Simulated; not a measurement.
# Phonons of ZrAlGe in the AlB2 type, part 2 of 3

Question: is the lattice of ZrAlGe in the AlB2 type stable, and if so, what are its coupling constant and resistivity?

DFT PBE, scalar-relativistic, plane waves, PAW; PAW set soft_1.

So far. Step 3 (Relaxing cell and atoms): The largest force is now zero by symmetry and the largest stress component 0.020 GPa. Step 4 (Tight relaxation): The largest force is now zero by symmetry and the largest stress component 0.0019 GPa, small enough for phonons. The relaxed cell has a = 4.227, c = 3.561 Å (conventional setting).

The structure was built from a prototype and need not be the compound's stable phase.

## 5. Lattice stability: q 2×2×2, k 4×4×4

Before any scattering is computed, the phonons show whether the structure is a minimum.

File input.yaml:

```yaml
crystal:
  lattice:
    - [4.2267277113, -2.9794e-06, 0.0]
    - [-2.1133612754, 3.6604550626, 0.0]
    - [0.0, 0.0, 3.5610705524]
  atoms:
    - { symbol: Zr, position: [0.0, 0.0, 0.0] }
    - { symbol: Al, position: [0.3333333333, 0.6666666667, 0.5] }
    - { symbol: Ge, position: [0.6666666667, 0.3333333333, 0.5] }
kpoints:
  mp_grid: { grid: [4, 4, 4] }
hamiltonian:
  xc: pbe
  pseudopotentials: { kind: paw, paw: { folder: soft_1 } }
scf:
  occupations: { method: methfessel_paxton, width: 0.2 }
output:
  eigenvalues: true
phonons:
  method: dfpt
  qmesh: [2, 2, 2]
  temperatures: { t_max: 1000, t_step: 50 }
  qpath:
    path:
      - [[0.0, 0.0, 0.0], [0.5, 0.0, 0.0], [0.33333333, 0.33333333, 0.0], [0.0, 0.0, 0.0], [0.0, 0.0, 0.5], [0.5, 0.0, 0.5], [0.33333333, 0.33333333, 0.5], [0.0, 0.0, 0.5]]
      - [[0.5, 0.0, 0.5], [0.5, 0.0, 0.0]]
      - [[0.33333333, 0.33333333, 0.5], [0.33333333, 0.33333333, 0.0]]
    npoints: 10
```

Launch:

```console
> dft run input.yaml --threads 4 --pin off --max-ram 12288MiB --backend cpu --events-out ev --progress --plain --runs-dir out
```

Numbers of over 12 decimals in the logs are rounded to 6 here.

The log of the run:

```text
[...]
Crystal: 3 atoms, lattice volume = 55.096 Å³
Basis set: ecut = 420 eV, 1049 PW (Γ), exchange–correlation on 60×60×48 points (8 copies of the dense FFT grid, shifted against one another)
Bands: 19, of which v1, the nominal top of the filled ones, is band 15 counted from 1 (14 counted from 0)
Symmetry: 12 space group operations
k-points: 12 of 64 (time reversal used)
[...]
SCF iter   1: F=—  HF=-9017.617118 eV  |F-HF|=—  |Δ(HF+E_count)|=         —  Δρ=3.72e-2  dr2=1.12e0  ethr=3.10e-3  ⟨swp⟩=5.1  Hψ=1037  notcnv=0
[...]
SCF iter   9: F=-9017.256338 eV  HF=-9017.256338 eV  |F-HF|=1.82e-12  |Δ(HF+E_count)|=  1.15e-10  S|Δr|=    0.00e0  Δρ=9.74e-8  dr2=7.09e-12  ethr=1.00e-12  ⟨swp⟩=5.1  Hψ=1003  notcnv=0
SCF 1 converged in 9 iterations: F = -9017.256338 eV  dr2 = 7.09e-12
[...]
phonons: the bands overlap, so this run is a metal and interpolates without the dipole-dipole term. If the crystal is really an insulator or semiconductor, its LO-TO splitting is missing
NSCF: frozen V_eff on 12 k-points
[...]
DFPT response loops at q = (0, 0, 0) (fractional): preconditioner auto → Kerker (q_TF=auto, 2.452 Å⁻¹) (partly filled bands, converged f_vac=0.000); β = 1.00, the filter's whole step (`scf.mixing.beta` (0.50) is not read by the response loops under this deck's `scf.mixing.preconditioner`; to damp them name `kerker` or `kerker_dos`, under which they read `scf.mixing.beta`, and type it under 1.00, their step now; both keys bind the ground state too); Broyden in place of MSR1
[...]
SCF converged after 9 iterations
Stability not checked: this state was not tested for a lower state beside it, because cold or Methfessel-Paxton smearing, or corrected tetrahedra, fill the levels in a way that the test cannot read (fill_not_monotonic; see scf.lower_state_search)
Free energy (F): -9017.256338 eV
[...]
Internal energy: -9017.268033 eV  (E = F + TS)
E sigma→0 (E₀):  -9017.259262 eV
Entropy (-TS):   0.011695 eV (3.898 meV/atom)
Fermi energy:    12.670875 eV
Step filling:    the computed levels leave a gap of 0.2488 eV = 1.2 smearing widths at the electron count; against every level under it full and every level over it empty, smearing changes F+E_penalty+E_count by +5.841 meV and its σ→0 estimate by +2.917 meV
[...]
--- Band table (eV; the first three rows and the last of 12) ---
  k-point 0: bands = [... 11 lower, 9.1298, 10.6802, 11.4955, 12.5480, 13.8882, 13.8882, 13.9207, 13.9207]
  k-point 1: bands = [... 11 lower, 9.7092, 9.7092, 11.6438, 11.6438, 12.2927, 13.4437, 14.5194, 14.5194]
  k-point 2: bands = [... 11 lower, 10.3449, 10.3449, 11.7724, 11.7724, 12.0999, 12.0999, 13.9662, 15.0450]
  k-point 11: bands = [... 11 lower, 8.4930, 8.6389, 9.9034, 13.1737, 13.8310, 14.1973, 15.9480, 16.1863]
--- Phonons (Γ-DFPT): 6 representative perturbations + reference (Σ response iterations 18) ---
  ASR residual: 4.817e-5 → 0.000e0 eV/Å²; symmetrization residual: 2.278e-6 eV/Å²
  ASR residual per site (eV/Å²): 4.82e-5 3.60e-6 2.24e-5
  Γ frequencies (cm⁻¹): 0.00 0.00 0.00 88.96 141.64 141.64 232.29 384.27 384.27
--- Phonons (arbitrary-q DFPT): 4 irreducible q on the 2×2×2 mesh ---
  q = [0.0000, 0.0000, 0.0000] (star 1, of the zone-centre solve; hermiticity 3.94e-7, symmetrization 2.71e-8): -0.00 -0.00 -0.00 88.96 141.64 141.64 232.29 384.27 384.27
  q = [0.0000, 0.0000, -0.5000] (star 1, 6 solved perturbations in 126 linear systems a pass and spin channel, the states on 30 of 64 k-point pairs; hermiticity 4.05e-7, symmetrization 1.91e-7): 99.33 99.33 100.58 121.64 121.64 180.03 213.05 366.55 366.55
[...]
sum rule: each row above includes the acoustic sum rule's correction from the zone centre's row sums; it moved no ω² by more than (0.38 cm⁻¹)²
  mesh force constants: q→R imaginary residual 1.58e-17; ASR residual 4.817e-5 → 0.000e0 eV/Å²; symmetrization residual 1.243e-14 eV/Å²
  interpolated dispersion: 93 rows × 9 modes
  density of states and harmonic sums: on the 18×18×18 q-mesh, interpolated from the force constants of a 2×2×2 supercell (no non-analytic term)
  largest difference from the sums on the solved wave vectors: F 1.31e-1 eV, S 1.72e-4 and C_V 4.08e-5 eV/K
  zero-point energy: 0.097296 eV/cell   skipped modes (ω ≤ 0): 104, of them read as no rigid motion or as one in doubt: 101 (2.793e-1 modes/cell left out, lowest -62.33 cm⁻¹)   left out of the sums: 3.11e-2 of the cell's modes: C_V's classical limit lies that fraction below 3 k_B per atom; for a crystal, a wire or a layer, F and S can be off by more, and a phonons.interpolated_qmesh denser along its periods is the remedy for the sampling
```

Run time: 18 s. Hardware: 4 threads of AMD EPYC 7R13 (Zen 3), shared host; peak memory 0.57 GiB; 65 s of CPU time.

This step gave:

| Quantity | Value |
| --- | --- |
| share of imaginary modes in the plain interpolation between solved wavevectors | 0.032 |
| highest frequency, solved or plainly interpolated | 390.1 cm⁻¹ |

Solved on the 2×2×2 mesh alone; all other wavevectors are interpolated. The phonon branches at the labelled points (cm⁻¹):

```tsv
point	branch 1	branch 2	branch 3	branch 4	branch 5	branch 6	branch 7	branch 8	branch 9
Γ	0	0	0	89	142	142	232	384	384
halfway	37	38	76	102	131	156	213	376	383
M	61	67	74	106	121	185	192	366	381
halfway	62	75	83	103	117	181	197	358	387
K	69	81	96	98	105	176	203	352	390
halfway	39	47	81	105	128	164	207	371	384
Γ	0	0	0	89	142	142	232	384	384
halfway	64	64	93	118	135	135	229	376	376
A	99	99	101	122	122	180	213	366	366
halfway	51	88	111	117	140	178	210	363	375
L	-62	75	100	132	150	189	206	356	383
halfway	-62	55	103	142	149	193	204	351	385
H	-62	32	104	149	149	199	201	346	387
halfway	40	76	110	124	143	179	209	360	378
A	99	99	101	122	122	180	213	366	366
jump to L	-62	75	100	132	150	189	206	356	383
halfway	-27	76	102	102	142	190	195	361	382
M	61	67	74	106	121	185	192	366	381
jump to H	-62	32	104	149	149	199	201	346	387
halfway	26	46	101	126	132	190	202	349	389
K	69	81	96	98	105	176	203	352	390
```

The phonon branches as a text plot (rows in cm⁻¹):

```
    381 |**********************     *************   *************
    362 |    ****** ***        ***********    *************
    343 |          *                      ****             ******
    324 |
    305 |
    286 |
    268 |
    249 |
    230 |**             ********
    211 |  **     **   *        ***********  ********        ****
    192 |    *****  ***                ********     ***********
    173 |    *   **** *         *******        *****           **
    154 |  **          **      *      *********     ***    *
    136 |****          *********   *** ****  *****  *  **  ***
    117 |    ****** ***       * *******        ***** **  **  ***
     98 |****  ******  ************** *********  ****************
     79 |  *************     * *   * ****      ***  *******    **
     60 |    ********** *    **     *    *    * *        **   ***
     41 | * *         ** *  *             **** *        *  ****
     23 |***           ******        *                 *     *
      4 |**               *
    -15 |
    -34 |                             *               *
    -53 |                              ********     **     **
         Γ     M   K      Γ      A      L  H      A|L    M|H    K
```

Lowest modes at the softest wavevector of the mesh. Modes at q = (0.500, 0.500, 0.500), with each element's share of the kinetic energy (negative means imaginary):

```tsv
mode	frequency (cm⁻¹)	Zr %	Al %	Ge %
1	-62.3	79	15	6
2	74.8	100	0	0
3	100.2	0	22	78
4	132.2	1	14	86
5	149.7	95	1	4
6	188.6	3	5	92
```

Displacements in mode 1 (-62.3 cm⁻¹), the largest set to 1, in the home cell:
```
Zr1  1.00 -0.58  0.00
Al2  0.00  0.00 -0.93
Ge3  0.00  0.00  0.36
```

Displacements in mode 3 (100.2 cm⁻¹), the largest set to 1, in the home cell:
```
Zr1  0.00  0.00  0.00
Al2  0.50  0.86  0.00
Ge3 -0.58 -1.00  0.00
```

Among the solved wavevectors the lowest mode, translations apart, is -62.3 cm⁻¹, imaginary.

## 6. Lattice stability: q 3×3×2, k 6×6×6

An imaginary mode on so few k-points may come from the sampling, so the phonons are repeated with another q and k mesh.

Edit input.yaml of step 5 so:

```diff
@@ -10,3 +10,3 @@
 kpoints:
-  mp_grid: { grid: [4, 4, 4] }
+  mp_grid: { grid: [6, 6, 6] }
 hamiltonian:
@@ -20,3 +20,3 @@
   method: dfpt
-  qmesh: [2, 2, 2]
+  qmesh: [3, 3, 2]
   temperatures: { t_max: 1000, t_step: 50 }
```

The log of the run:

```text
[...]
Crystal: 3 atoms, lattice volume = 55.096 Å³
Basis set: ecut = 420 eV, 1049 PW (Γ), exchange–correlation on 60×60×48 points (8 copies of the dense FFT grid, shifted against one another)
Bands: 19, of which v1, the nominal top of the filled ones, is band 15 counted from 1 (14 counted from 0)
Symmetry: 12 space group operations
k-points: 28 of 216 (time reversal used)
[...]
SCF iter   1: F=—  HF=-9017.647529 eV  |F-HF|=—  |Δ(HF+E_count)|=         —  Δρ=3.85e-2  dr2=1.28e0  ethr=3.10e-3  ⟨swp⟩=5.1  Hψ=2388  notcnv=0
[...]
SCF iter  10: F=-9017.244297 eV  HF=-9017.244297 eV  |F-HF|=0.00e0  |Δ(HF+E_count)|=  2.00e-11  S|Δr|=    0.00e0  Δρ=3.24e-8  dr2=2.89e-13  ethr=1.00e-12  ⟨swp⟩=5.2  Hψ=2327  notcnv=0
SCF 1 converged in 10 iterations: F = -9017.244297 eV  dr2 = 2.89e-13
[...]
SCF converged after 10 iterations
[...]
Free energy (F): -9017.244297 eV
[...]
Internal energy: -9017.244464 eV  (E = F + TS)
E sigma→0 (E₀):  -9017.244339 eV
Entropy (-TS):   0.000168 eV (0.056 meV/atom)
Fermi energy:    12.740386 eV
[...]
--- Band table (eV; the first three rows and the last of 28) ---
  k-point 0: bands = [... 11 lower, 9.1207, 10.7202, 11.4691, 12.5227, 13.9229, 13.9229, 13.9499, 13.9499]
  k-point 1: bands = [... 11 lower, 9.3867, 9.5429, 11.8141, 12.2709, 12.2709, 12.8876, 15.2541, 15.2541]
  k-point 2: bands = [... 11 lower, 10.0697, 10.0697, 11.3213, 11.3213, 12.8514, 13.6268, 13.6268, 14.2989]
  k-point 27: bands = [... 11 lower, 8.5682, 8.8896, 9.8504, 13.1189, 13.7154, 14.9966, 15.2871, 15.3583]
[...]
ASR residual: 2.793e-5 → 0.000e0 eV/Å²; symmetrization residual: 3.077e-6 eV/Å²
  ASR residual per site (eV/Å²): 2.79e-5 4.53e-6 1.74e-5
  Γ frequencies (cm⁻¹): 0.00 0.00 0.00 71.37 141.82 141.82 196.86 373.83 373.83
--- Phonons (arbitrary-q DFPT): 6 irreducible q on the 3×3×2 mesh ---
[...]
interpolated dispersion: 93 rows × 9 modes
[...]
```

The job ended after 86 s (4 threads; peak memory 0.76 GiB; 5.4 min of CPU time).

This step gave:

```
share of imaginary modes in the plain interpolation between solved wavevectors : 0.0527
highest frequency, solved or plainly interpolated                              : 389.6 cm⁻¹
```

Solved on the 3×3×2 mesh alone; all other wavevectors are interpolated. Phonon branches along the path, in cm⁻¹:

```tsv
point	branch 1	branch 2	branch 3	branch 4	branch 5	branch 6	branch 7	branch 8	branch 9
Γ	0	0	0	71	142	142	197	374	374
halfway	23	45	72	92	131	158	185	366	376
M	61	64	66	104	114	171	187	362	379
halfway	52	68	78	96	114	166	196	356	385
K	40	78	81	90	119	158	204	352	390
halfway	23	57	74	94	126	167	182	363	378
Γ	0	0	0	71	142	142	197	374	374
halfway	7	7	81	108	127	127	199	370	370
A	-48	-48	93	120	120	158	195	365	365
halfway	-14	44	101	107	133	167	183	365	373
L	-40	71	98	118	141	188	191	357	378
halfway	-62	65	98	133	141	194	195	353	380
H	-74	60	99	142	142	200	201	349	380
halfway	-36	55	105	108	135	171	184	363	375
A	-48	-48	93	120	120	158	195	365	365
jump to L	-40	71	98	118	141	188	191	357	378
halfway	28	67	93	101	132	180	189	359	379
M	61	64	66	104	114	171	187	362	379
jump to H	-74	60	99	142	142	200	201	349	380
halfway	-52	62	91	123	131	182	203	351	385
K	40	78	81	90	119	158	204	352	390
```

The phonon branches as a text plot (rows in cm⁻¹):

```
    380 |*********************      *************   *************
    361 |  **************     *************  **************   ***
    341 |                                  **              ***
    322 |
    303 |
    283 |
    264 |
    245 |
    226 |
    206 |         ***      ******          **              ******
    187 |*********   ******      **********  *****************
    168 |   ******* ***          *****         *****   ****   ***
    148 |***       *   *****    *      ********     *      *
    129 |  **          **   ***********  **  ******* ****   *****
    110 |    **********       *   *******      **** *******   **
     91 |  **    **** ***    ********  ******** ********   ******
     71 |*************** *****        *****  **     *******  ****
     52 |   ******* *  ***  *        *     **  *        * ***
     33 | ***      * ** * *         *           *      *       **
     13 |***           ********                  *
     -6 |**              **                           *
    -25 |                      *   ****         **   *
    -45 |                       ***    ***     *  ***        **
    -64 |                                 *****            **
         Γ     M   K      Γ      A      L  H      A|L    M|H    K
```

Lowest modes at the softest wavevector of the mesh. Modes at q = (0.333, 0.333, 0.500), with each element's share of the kinetic energy (negative means imaginary):

```tsv
mode	frequency (cm⁻¹)	Zr %	Al %	Ge %
1	-73.5	72	28	0
2	60.3	76	0	24
3	99.0	0	21	79
4	142.2	98	2	0
5	142.5	24	0	76
6	199.9	0	0	100
```

Displacements in mode 1 (-73.5 cm⁻¹), the largest set to 1, in the home cell (x, y, z of the real part, then of the imaginary part):
```
Zr1  0.00  0.62  0.00 -0.62  0.00  0.00
Al2  0.00  0.00  1.00  0.00  0.00  0.00
Ge3  0.00  0.00  0.00  0.00  0.00  0.00
```

Displacements in mode 6 (199.9 cm⁻¹), the largest set to 1, in the home cell (x, y, z of the real part, then of the imaginary part):
```
Zr1  0.00  0.00  0.00  0.00  0.00  0.00
Al2  0.00  0.00  0.00  0.00  0.00  0.00
Ge3 -0.87 -0.50  0.00 -0.50  0.87  0.00
```

The modes has structure finer than the step of the table below, so its rows give means over 20 cm⁻¹, whole bins alone (the curve runs from -83.2 to 411 cm⁻¹). Peaks (cm⁻¹: height): Al 100.3: 0.0111, 184.3: 0.0339, 361.6: 0.0541, 377.1: 0.0579; Ge 100.3: 0.0417, 187.4: 0.0323, 377.1: 0.0160; Zr -24.1: 0.00922, 63.0: 0.0388, 137.6: 0.0273, 187.4: 0.0142.

Phonopy on the run's constants, 15x15x15 mesh, Gaussian sigma 3.5 cm⁻¹. The modes by wavenumber; means over each step; values in 1/cm⁻¹/cell:

```tsv
wavenumber (cm⁻¹)	Al	Ge	Zr
-60	0.00129	1.9e-5	0.00376
-40	0.00182	1.3e-4	0.00731
-20	0.00120	2.0e-4	0.00675
0	4.2e-4	4.8e-4	0.00253
20	0.00178	0.00274	0.0114
40	0.00186	0.00337	0.0161
60	0.00167	0.00769	0.0288
80	0.00261	0.0125	0.00816
100	0.00867	0.0334	0.00952
120	0.00497	0.0238	0.0210
140	0.00195	0.00977	0.0181
160	0.00505	0.00750	0.00295
180	0.0250	0.0189	0.00899
200	0.00767	0.0138	0.00364
220	2.3e-6	4.3e-5	1.7e-6
240	0	0	0
260	0	0	0
280	0	0	0
300	0	0	0
320	0	0	0
340	0.00248	6.7e-5	1.4e-5
360	0.0427	0.00495	2.5e-4
380	0.0380	0.0104	2.6e-4
400	7.1e-4	2.1e-4	3.5e-6
```

No LO-TO term; unit eigenvectors of the mass-weighted matrix. Modes at Γ, with each element's share of the kinetic energy:

```tsv
mode	frequency (cm⁻¹)	symmetry	Zr %	Al %	Ge %
1	0.0	unnamed	48	14	38
2	0.0	unnamed	48	14	38
3	0.0	unnamed	48	14	38
4	71.4	A2''	9	39	52
5	141.8	E'	52	9	39
6	141.8	E'	52	9	39
7	196.9	A2''	43	46	10
8	373.8	E'	0	77	23
9	373.8	E'	0	77	23
```

Displacements in mode 4 (71.4 cm⁻¹), the largest set to 1:
```
Zr1  0.00  0.00 -0.26
Al2  0.00  0.00 -1.00
Ge3  0.00  0.00  0.70
```

Displacements in mode 5 (141.8 cm⁻¹), the largest set to 1:
```
Zr1  1.00 -0.98  0.00
Al2 -0.76  0.74  0.00
Ge3 -0.98  0.96  0.00
```

Among the solved wavevectors the lowest mode, translations apart, is -73.5 cm⁻¹, imaginary.

(Continued in part 3 of 3.)

[Logs are printed without paths, hosts, clocks, repeated set-up lines and the standing remarks that a program may print on its own settings, such as how far it seeks lower states.]

[Hosts, paths, dates, database ids (printed as entryN), source tags and the programs' standing remarks are cut or masked in the printed files.]
